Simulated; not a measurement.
# Deformation potentials of Ga2O3 (C2/m) by GW, part 2 of 3

Wanted: gap changes of Ga2O3 (C2/m) under several strains (per length; ions relaxed at each).

A semilocal functional, HSE06 and G0W0, plane waves, PAW. Known limits of the many-body steps: not at the basis limit; no spin-orbit coupling; coarse k mesh.

So far. Step 9 (Hydrostatic +3.0 %: HSE06): The gap stands +1.76 eV against PBE. Step 11 (Hydrostatic +1.0 %: PBE): The gap is indirect, with the least direct gap 0.03 eV higher.

### Step 12. Hydrostatic +1.0 %: G0W0

This step: G0W0 on PBE, plane waves, PAW; PAW set soft_1.

input.yaml

```yaml
crystal:
  lattice:
    - [6.16807, -1.5337355, 0.0]
    - [6.16807, 1.5337355, 0.0]
    - [-1.3998487849, 0.0, 5.6863088254]
  atoms:
    - { symbol: Ga, position: [0.0907864585, 0.0907864585, 0.7952893005] }
    - { symbol: Ga, position: [0.9092135415, 0.9092135415, 0.2047106995] }
    - { symbol: Ga, position: [0.658736221, 0.658736221, 0.3138581315] }
    - { symbol: Ga, position: [0.341263779, 0.341263779, 0.6861418685] }
    - { symbol: O, position: [0.1656757982, 0.1656757982, 0.1092633933] }
    - { symbol: O, position: [0.8343242018, 0.8343242018, 0.8907366067] }
    - { symbol: O, position: [0.1730499566, 0.1730499566, 0.5625443198] }
    - { symbol: O, position: [0.8269500434, 0.8269500434, 0.4374556802] }
    - { symbol: O, position: [0.4959829563, 0.4959829563, 0.2554543303] }
    - { symbol: O, position: [0.5040170437, 0.5040170437, 0.7445456697] }
kpoints:
  mp_grid: { grid: [4, 4, 2] }
hamiltonian:
  xc: pbe
  pseudopotentials: { kind: paw, paw: { folder: soft_1 } }
scf:
  occupations: { method: fixed }
gw:
  n_empty_bands: 392
  ecut_chi: 140
  qp_bands: [v3, c3]
  qp_kpoints: band_edges
  screening: { model: contour_deformation }
```

Launch:

```console
$ dft run input.yaml --threads 2 --pin off --max-ram 73728MiB --backend cuda --events-out ev --progress --plain --runs-dir out --devices 1 --max-vram 13GiB
```

Run time: 30 s. Hardware: 1 × NVIDIA H100 80GB HBM3 (shared by 6 runs) with 2 threads of AMD EPYC 7R13 (Zen 3), shared host; peak memory 1.7 GiB; 49 s of CPU time.

This step gave:

| Quantity | Value |
| --- | --- |
| bands summed | 436 |
| RPA ε∞ on this mesh (eigenvalues) | 4.106, 4.318, 4.629 |
| plane waves in the screening matrix | 411 |
| G0W0 gap on the mesh | 3.829 eV |
| k of the valence top | -0.5, -0.5, -0.5 |
| k of the conduction bottom | 0, 0, 0 |
| starting gap on the mesh | 2.166 eV |
| least direct G0W0 gap on the computed points | 3.865 eV |

The gap on the mesh goes from 2.17 eV to 3.83 eV, a correction of +1.66 eV. Between the two edge states, bare exchange in place of the xc potential would open the gap by 10.21 eV, and correlation takes back 8.55 eV.

### Step 13. Hydrostatic +1.0 %: HSE06

This step: DFT, HSE06, plane waves, PAW; PAW set soft_1.

Changes to input.yaml since step 12:

```diff
@@ -18,4 +18,16 @@
   mp_grid: { grid: [4, 4, 2] }
+  band_path:
+    path:
+      - [0.0, 0.0, 0.0]
+      - [-0.2663944, 0.2663944, 0.0]
+      - [-0.7336056, -0.2663944, 0.0]
+      - [-0.5, -0.5, 0.0]
+      - [-0.5, -0.5, 0.5]
+      - [-0.74186107, -0.25813893, 0.5]
+      - [-0.25813893, 0.25813893, 0.5]
+      - [0.0, 0.0, 0.5]
+      - [-0.548372214, -0.451627786, 0.5]
+    npoints: 1
 hamiltonian:
-  xc: pbe
+  xc: hse06
   pseudopotentials: { kind: paw, paw: { folder: soft_1 } }
@@ -23,7 +35,4 @@
   occupations: { method: fixed }
-gw:
-  n_empty_bands: 392
-  ecut_chi: 140
-  qp_bands: [v3, c3]
-  qp_kpoints: band_edges
-  screening: { model: contour_deformation }
+  n_extra_bands: 7
+output:
+  eigenvalues: true
```

It took 37 s on 1 × NVIDIA H100 80GB HBM3 (shared by 6 runs) with 2 threads; peak memory 1.5 GiB.

This step gave:

```yaml
gap: 3.945 eV
valence_top_at: k = (-0.548, -0.452, 0.500)
conduction_bottom_at: Γ
least_direct_gap: 3.980 eV
```

The gap stands +1.79 eV against PBE.

### Step 14. Uniaxial along z +2.0 %: relaxing the ions

This step: DFT, PBE, plane waves, PAW; PAW set soft_1.

The cell differs from the one that the last finished run ended in (a 6.356 → 6.293 Å, b 6.356 → 6.293 Å, c 5.856 → 5.907 Å, α 103.4 → 103.2°, β 103.4 → 103.2°).

input.yaml

```yaml
crystal:
  lattice:
    - [6.107, -1.51855, 0.0]
    - [6.107, 1.51855, 0.0]
    - [-1.3859888959, 0.0, 5.7426089128]
  atoms:
    - { symbol: Ga, position: [0.0914593687, 0.0914593687, 0.7957154615] }
    - { symbol: Ga, position: [0.9085406313, 0.9085406313, 0.2042845385] }
    - { symbol: Ga, position: [0.6592105673, 0.6592105673, 0.3132768836] }
    - { symbol: Ga, position: [0.3407894327, 0.3407894327, 0.6867231164] }
    - { symbol: O, position: [0.1689754798, 0.1689754798, 0.1089298327] }
    - { symbol: O, position: [0.8310245202, 0.8310245202, 0.8910701673] }
    - { symbol: O, position: [0.1722091171, 0.1722091171, 0.5602164702] }
    - { symbol: O, position: [0.8277908829, 0.8277908829, 0.4397835298] }
    - { symbol: O, position: [0.4964109738, 0.4964109738, 0.2536325964] }
    - { symbol: O, position: [0.5035890262, 0.5035890262, 0.7463674036] }
kpoints:
  mp_grid: { grid: [6, 6, 4] }
hamiltonian:
  xc: pbe
  pseudopotentials: { kind: paw, paw: { folder: soft_1 } }
scf:
  occupations: { method: fermi_dirac, width: 0.02 }
relax:
  f_tol: 0.01
output:
  write_density: true
  write_potential: true
  elf: true
  volumetric_format: npy
```

Run time: 9.6 s. Hardware: 1 × NVIDIA H100 80GB HBM3 (shared by 6 runs) with 2 threads; peak memory 1.1 GiB.

Step by step:

```csv
step,energy less that of the first step (eV),largest force component (eV/Å)
1,0.0000,0.2763
2,-0.0080,0.1467
3,-0.0104,0.0252
4,-0.0100,0.0717
5,-0.0106,0.0083
```

Relaxation step 4 was tried and not accepted.

Forces are held to the 4 operations that the run works with; a distortion that breaks them can't arise in this run.

The atoms that moved most (Å):

```csv
atom,dx,dy,dz,length
Ga1,0.018,0.000,0.022,0.028
Ga2,-0.018,0.000,-0.022,0.028
O5,-0.016,0.000,0.012,0.020
O6,0.016,0.000,-0.012,0.020
Ga4,0.012,0.000,-0.013,0.018
Ga3,-0.012,0.000,0.013,0.018
O9,-0.016,0.000,-0.005,0.017
O10,0.016,0.000,0.005,0.017
```

### Step 15. Uniaxial along z +2.0 %: PBE

input.yaml

```yaml
crystal:
  lattice:
    - [6.107, -1.51855, 0.0]
    - [6.107, 1.51855, 0.0]
    - [-1.3859888959, 0.0, 5.7426089128]
  atoms:
    - { symbol: Ga, position: [0.0933687441, 0.0933687441, 0.799539076] }
    - { symbol: Ga, position: [0.9066312559, 0.9066312559, 0.200460924] }
    - { symbol: Ga, position: [0.6584374779, 0.6584374779, 0.3154718645] }
    - { symbol: Ga, position: [0.3415625221, 0.3415625221, 0.6845281355] }
    - { symbol: O, position: [0.1679092175, 0.1679092175, 0.1110053659] }
    - { symbol: O, position: [0.8320907825, 0.8320907825, 0.8889946341] }
    - { symbol: O, position: [0.1723365533, 0.1723365533, 0.5614330838] }
    - { symbol: O, position: [0.8276634467, 0.8276634467, 0.4385669162] }
    - { symbol: O, position: [0.4949950521, 0.4949950521, 0.2528024364] }
    - { symbol: O, position: [0.5050049479, 0.5050049479, 0.7471975636] }
kpoints:
  mp_grid: { grid: [8, 8, 4] }
  band_path:
    path:
      - [0.0, 0.0, 0.0]
      - [-0.2663944, 0.2663944, 0.0]
      - [-0.7336056, -0.2663944, 0.0]
      - [-0.5, -0.5, 0.0]
      - [-0.5, -0.5, 0.5]
      - [-0.74186107, -0.25813893, 0.5]
      - [-0.25813893, 0.25813893, 0.5]
      - [0.0, 0.0, 0.5]
      - [-0.548372214, -0.451627786, 0.5]
    npoints: 1
hamiltonian:
  xc: pbe
  pseudopotentials: { kind: paw, paw: { folder: soft_1 } }
scf:
  occupations: { method: fermi_dirac, width: 0.02 }
  n_extra_bands: 7
output:
  eigenvalues: true
  forces: true
  stress: true
```

Wall time 12 s (1 × NVIDIA H100 80GB HBM3 (shared by 6 runs) with 2 threads); peak memory 0.97 GiB.

Numbers from this step:

| Quantity | Value |
| --- | --- |
| pressure | 4.566 GPa |
| gap | 2.218 eV |
| valence top at | k = (-0.548, -0.452, 0.500) |
| conduction bottom at | Γ |
| least direct gap | 2.289 eV |

The gap is indirect, with the least direct gap 0.07 eV higher. The pressure of 5 GPa says that this functional would expand the cell; it is kept.

### Step 16. Uniaxial along z +2.0 %: G0W0

This step: G0W0 on PBE, plane waves, PAW; PAW set soft_1.

input.yaml, the sections that differ from step 15:

```yaml
kpoints:
  mp_grid: { grid: [4, 4, 2] }
scf:
  occupations: { method: fixed }
gw:
  n_empty_bands: 392
  ecut_chi: 140
  qp_bands: [v3, c3]
  qp_kpoints: band_edges
  screening: { model: contour_deformation }
# crystal, hamiltonian: as in step 15
# output: removed
```

Run time: 25 s. Hardware: 1 × NVIDIA H100 80GB HBM3 (shared by 6 runs) with 2 threads; peak memory 1.7 GiB; 38 s of CPU time.

Numbers from this step:

* bands summed: 436
* RPA ε∞ on this mesh (eigenvalues): 4.093, 4.280, 4.592
* plane waves in the screening matrix: 407
* G0W0 gap on the mesh: 3.921 eV
* k of the valence top: -0.5, -0.5, -0.5
* k of the conduction bottom: 0, 0, 0
* starting gap on the mesh: 2.242 eV
* least direct G0W0 gap on the computed points: 3.989 eV

The gap on the mesh goes from 2.24 eV to 3.92 eV, a correction of +1.68 eV. Between the two edge states, bare exchange in place of the xc potential would open the gap by 10.23 eV, and correlation takes back 8.55 eV. The start differs from the 2.22 eV found before because this mesh misses an edge.

### Step 17. Uniaxial along z +2.0 %: HSE06

This step: DFT, HSE06, plane waves, PAW; PAW set soft_1.

Changes to input.yaml since step 16:

```diff
@@ -18,4 +18,16 @@
   mp_grid: { grid: [4, 4, 2] }
+  band_path:
+    path:
+      - [0.0, 0.0, 0.0]
+      - [-0.2663944, 0.2663944, 0.0]
+      - [-0.7336056, -0.2663944, 0.0]
+      - [-0.5, -0.5, 0.0]
+      - [-0.5, -0.5, 0.5]
+      - [-0.74186107, -0.25813893, 0.5]
+      - [-0.25813893, 0.25813893, 0.5]
+      - [0.0, 0.0, 0.5]
+      - [-0.548372214, -0.451627786, 0.5]
+    npoints: 1
 hamiltonian:
-  xc: pbe
+  xc: hse06
   pseudopotentials: { kind: paw, paw: { folder: soft_1 } }
@@ -23,7 +35,4 @@
   occupations: { method: fixed }
-gw:
-  n_empty_bands: 392
-  ecut_chi: 140
-  qp_bands: [v3, c3]
-  qp_kpoints: band_edges
-  screening: { model: contour_deformation }
+  n_extra_bands: 7
+output:
+  eigenvalues: true
```

Elapsed: 30 s, on 1 × NVIDIA H100 80GB HBM3 (shared by 6 runs) with 2 threads; peak memory 1.5 GiB; 43 s of CPU time.

This step gave:

- gap: 4.009 eV
- valence top at: k = (-0.548, -0.452, 0.500)
- conduction bottom at: Γ
- least direct gap: 4.082 eV

The gap stands +1.79 eV against PBE.

### Step 18. Biaxial in xy +2.0 %: relaxing the ions

This step: DFT, PBE, plane waves, PAW; PAW set soft_1.

The cell differs from the one that the last finished run ended in (a 6.293 → 6.419 Å, b 6.293 → 6.419 Å, c 5.907 → 5.805 Å, α 103.2 → 103.7°, β 103.2 → 103.7°).

input.yaml

```yaml
crystal:
  lattice:
    - [6.22914, -1.548921, 0.0]
    - [6.22914, 1.548921, 0.0]
    - [-1.4137086738, 0.0, 5.630008738]
  atoms:
    - { symbol: Ga, position: [0.0914593687, 0.0914593687, 0.7957154615] }
    - { symbol: Ga, position: [0.9085406313, 0.9085406313, 0.2042845385] }
    - { symbol: Ga, position: [0.6592105673, 0.6592105673, 0.3132768836] }
    - { symbol: Ga, position: [0.3407894327, 0.3407894327, 0.6867231164] }
    - { symbol: O, position: [0.1689754798, 0.1689754798, 0.1089298327] }
    - { symbol: O, position: [0.8310245202, 0.8310245202, 0.8910701673] }
    - { symbol: O, position: [0.1722091171, 0.1722091171, 0.5602164702] }
    - { symbol: O, position: [0.8277908829, 0.8277908829, 0.4397835298] }
    - { symbol: O, position: [0.4964109738, 0.4964109738, 0.2536325964] }
    - { symbol: O, position: [0.5035890262, 0.5035890262, 0.7463674036] }
kpoints:
  mp_grid: { grid: [6, 6, 4] }
hamiltonian:
  xc: pbe
  pseudopotentials: { kind: paw, paw: { folder: soft_1 } }
scf:
  occupations: { method: fermi_dirac, width: 0.02 }
relax:
  f_tol: 0.01
output:
  write_density: true
  write_potential: true
  elf: true
  volumetric_format: npy
```

It took 13 s on 1 × NVIDIA H100 80GB HBM3 (shared by 6 runs) with 2 threads; peak memory 1.1 GiB.

The steps of the relaxation:

```csv
step,energy less that of the first step (eV),largest force component (eV/Å)
1,0.0000,0.3867
2,-0.0193,0.2081
3,-0.0260,0.0794
4,-0.0271,0.0357
5,-0.0273,0.0059
6,-0.0273,0.0058
```

Forces are held to the 4 operations that the run works with; a distortion that breaks them can't arise in this run.

The atoms that moved most (Å):

```
atom      dx     dy      dz  length
  O6   0.063  0.000   0.005   0.064
  O5  -0.063  0.000  -0.005   0.064
 Ga2   0.030  0.000   0.023   0.038
 Ga1  -0.030  0.000  -0.023   0.038
  O8  -0.013  0.000  -0.020   0.024
  O7   0.013  0.000   0.020   0.024
  O9  -0.002  0.000   0.021   0.021
 O10   0.002  0.000  -0.021   0.021
```

### Step 19. Biaxial in xy +2.0 %: PBE

input.yaml

```yaml
crystal:
  lattice:
    - [6.22914, -1.548921, 0.0]
    - [6.22914, 1.548921, 0.0]
    - [-1.4137086738, 0.0, 5.630008738]
  atoms:
    - { symbol: Ga, position: [0.0885641352, 0.0885641352, 0.7916537817] }
    - { symbol: Ga, position: [0.9114358648, 0.9114358648, 0.2083462183] }
    - { symbol: Ga, position: [0.6588615459, 0.6588615459, 0.3126338842] }
    - { symbol: Ga, position: [0.3411384541, 0.3411384541, 0.6873661158] }
    - { symbol: O, position: [0.1637950802, 0.1637950802, 0.1081233102] }
    - { symbol: O, position: [0.8362049198, 0.8362049198, 0.8918766898] }
    - { symbol: O, position: [0.1736648546, 0.1736648546, 0.5637741554] }
    - { symbol: O, position: [0.8263351454, 0.8263351454, 0.4362258446] }
    - { symbol: O, position: [0.4966982566, 0.4966982566, 0.2572985802] }
    - { symbol: O, position: [0.5033017434, 0.5033017434, 0.7427014198] }
kpoints:
  mp_grid: { grid: [8, 8, 4] }
  band_path:
    path:
      - [0.0, 0.0, 0.0]
      - [-0.2663944, 0.2663944, 0.0]
      - [-0.7336056, -0.2663944, 0.0]
      - [-0.5, -0.5, 0.0]
      - [-0.5, -0.5, 0.5]
      - [-0.74186107, -0.25813893, 0.5]
      - [-0.25813893, 0.25813893, 0.5]
      - [0.0, 0.0, 0.5]
      - [-0.548372214, -0.451627786, 0.5]
    npoints: 1
hamiltonian:
  xc: pbe
  pseudopotentials: { kind: paw, paw: { folder: soft_1 } }
scf:
  occupations: { method: fermi_dirac, width: 0.02 }
  n_extra_bands: 7
output:
  eigenvalues: true
  forces: true
  stress: true
  write_density: true
  write_potential: true
  elf: true
  volumetric_format: npy
```

Run time: 14 s. Hardware: 1 × NVIDIA H100 80GB HBM3 (shared by 6 runs) with 2 threads; peak memory 1.1 GiB; 24 s of CPU time.

Numbers from this step:

| Item | Value |
| --- | --- |
| pressure | 1.534 GPa |
| gap | 2.066 eV |
| valence top at | Γ |
| conduction bottom at | Γ |
| least direct gap | 2.066 eV |

The gap is direct, at Γ.

### Step 20. Biaxial in xy +2.0 %: G0W0

This step: G0W0 on PBE, plane waves, PAW; PAW set soft_1.

input.yaml, the sections that differ from step 19:

```yaml
kpoints:
  mp_grid: { grid: [4, 4, 2] }
scf:
  occupations: { method: fixed }
gw:
  n_empty_bands: 392
  ecut_chi: 140
  qp_bands: [v3, c3]
  qp_kpoints: band_edges
  screening: { model: contour_deformation }
# crystal, hamiltonian: as in step 19
# output: removed
```

Elapsed: 33 s, on 1 × NVIDIA H100 80GB HBM3 (shared by 6 runs) with 2 threads; peak memory 1.7 GiB.

Numbers from this step:

- bands summed: 436
- RPA ε∞ on this mesh (eigenvalues): 4.137, 4.369, 4.695
- plane waves in the screening matrix: 407
- G0W0 gap on the mesh: 3.706 eV
- k of the valence top: 0, 0, 0
- k of the conduction bottom: 0, 0, 0
- starting gap on the mesh: 2.062 eV
- least direct G0W0 gap on the computed points: 3.706 eV

The gap on the mesh goes from 2.06 eV to 3.71 eV, a correction of +1.64 eV. Between the two edge states, bare exchange in place of the xc potential would open the gap by 10.18 eV, and correlation takes back 8.53 eV.

### Step 21. Biaxial in xy +2.0 %: HSE06

This step: DFT, HSE06, plane waves, PAW; PAW set soft_1.

Changes to input.yaml since step 20:

```diff
@@ -18,4 +18,16 @@
   mp_grid: { grid: [4, 4, 2] }
+  band_path:
+    path:
+      - [0.0, 0.0, 0.0]
+      - [-0.2663944, 0.2663944, 0.0]
+      - [-0.7336056, -0.2663944, 0.0]
+      - [-0.5, -0.5, 0.0]
+      - [-0.5, -0.5, 0.5]
+      - [-0.74186107, -0.25813893, 0.5]
+      - [-0.25813893, 0.25813893, 0.5]
+      - [0.0, 0.0, 0.5]
+      - [-0.548372214, -0.451627786, 0.5]
+    npoints: 1
 hamiltonian:
-  xc: pbe
+  xc: hse06
   pseudopotentials: { kind: paw, paw: { folder: soft_1 } }
@@ -23,7 +35,8 @@
   occupations: { method: fixed }
-gw:
-  n_empty_bands: 392
-  ecut_chi: 140
-  qp_bands: [v3, c3]
-  qp_kpoints: band_edges
-  screening: { model: contour_deformation }
+  n_extra_bands: 7
+output:
+  eigenvalues: true
+  write_density: true
+  write_potential: true
+  elf: true
+  volumetric_format: npy
```

Elapsed: 36 s, on 1 × NVIDIA H100 80GB HBM3 (shared by 6 runs) with 2 threads; peak memory 1.5 GiB; 48 s of CPU time.

Numbers from this step:

| Item | Value |
| --- | --- |
| gap | 3.851 eV |
| valence top at | Γ |
| conduction bottom at | Γ |
| least direct gap | 3.851 eV |

The gap stands +1.78 eV against PBE.

### Step 22. Uniaxial along x -4.0 %: relaxing the ions

This step: DFT, PBE, plane waves, PAW; PAW set soft_1.

The cell differs from the one that the last finished run ended in (a 6.419 → 6.056 Å, b 6.419 → 6.056 Å, c 5.805 → 5.785 Å, α 103.7 → 102.9°, β 103.7 → 102.9°, γ 27.9 → 29.0°).

input.yaml

```yaml
crystal:
  lattice:
    - [5.86272, -1.51855, 0.0]
    - [5.86272, 1.51855, 0.0]
    - [-1.3305493401, 0.0, 5.630008738]
  atoms:
    - { symbol: Ga, position: [0.0914593687, 0.0914593687, 0.7957154615] }
    - { symbol: Ga, position: [0.9085406313, 0.9085406313, 0.2042845385] }
    - { symbol: Ga, position: [0.6592105673, 0.6592105673, 0.3132768836] }
    - { symbol: Ga, position: [0.3407894327, 0.3407894327, 0.6867231164] }
    - { symbol: O, position: [0.1689754798, 0.1689754798, 0.1089298327] }
    - { symbol: O, position: [0.8310245202, 0.8310245202, 0.8910701673] }
    - { symbol: O, position: [0.1722091171, 0.1722091171, 0.5602164702] }
    - { symbol: O, position: [0.8277908829, 0.8277908829, 0.4397835298] }
    - { symbol: O, position: [0.4964109738, 0.4964109738, 0.2536325964] }
    - { symbol: O, position: [0.5035890262, 0.5035890262, 0.7463674036] }
kpoints:
  mp_grid: { grid: [6, 6, 4] }
hamiltonian:
  xc: pbe
  pseudopotentials: { kind: paw, paw: { folder: soft_1 } }
scf:
  occupations: { method: fermi_dirac, width: 0.02 }
relax:
  f_tol: 0.01
output:
  write_density: true
  write_potential: true
  elf: true
  volumetric_format: npy
```

Wall time 16 s (1 × NVIDIA H100 80GB HBM3 (shared by 6 runs) with 2 threads); peak memory 1.1 GiB; 16 s of CPU time.

The steps of the relaxation:

```csv
step,energy less that of the first step (eV),largest force component (eV/Å)
1,0.0000,0.5376
2,-0.0397,0.2693
3,-0.0600,0.1294
4,-0.0620,0.0755
5,-0.0646,0.0275
6,-0.0647,0.0036
7,-0.0647,0.0037
```

The run keeps the 4 symmetry operations that it works with, so distortions that break them were not tested.

The atoms that moved most (Å):

```csv
atom,dx,dy,dz,length
O6,-0.081,0.000,-0.036,0.089
O5,0.081,0.000,0.036,0.089
Ga1,0.044,0.000,0.054,0.070
Ga2,-0.044,0.000,-0.054,0.070
O10,0.025,0.000,0.054,0.059
O9,-0.025,0.000,-0.054,0.059
O7,-0.032,0.000,-0.033,0.047
O8,0.032,0.000,0.033,0.047
```

(Part 2 of 3 ends here.)

[Paths, hosts, dates, memory and timing lines, banners, echoed tables and standing remarks are left out of the program output.]

[Logs are printed without paths, hosts, clocks, repeated set-up lines and the standing remarks that a program may print on its own settings, such as how far it seeks lower states.]

[Runs of the session that timed out or met a known fault of the program may be left out.]

[Cells called generated may have been cut or substituted from an entry of the Crystallography Open Database or the Materials Project.]

[Hosts, paths, dates, database ids (printed as entryN), source tags and the programs' standing remarks are cut or masked in the printed files.]
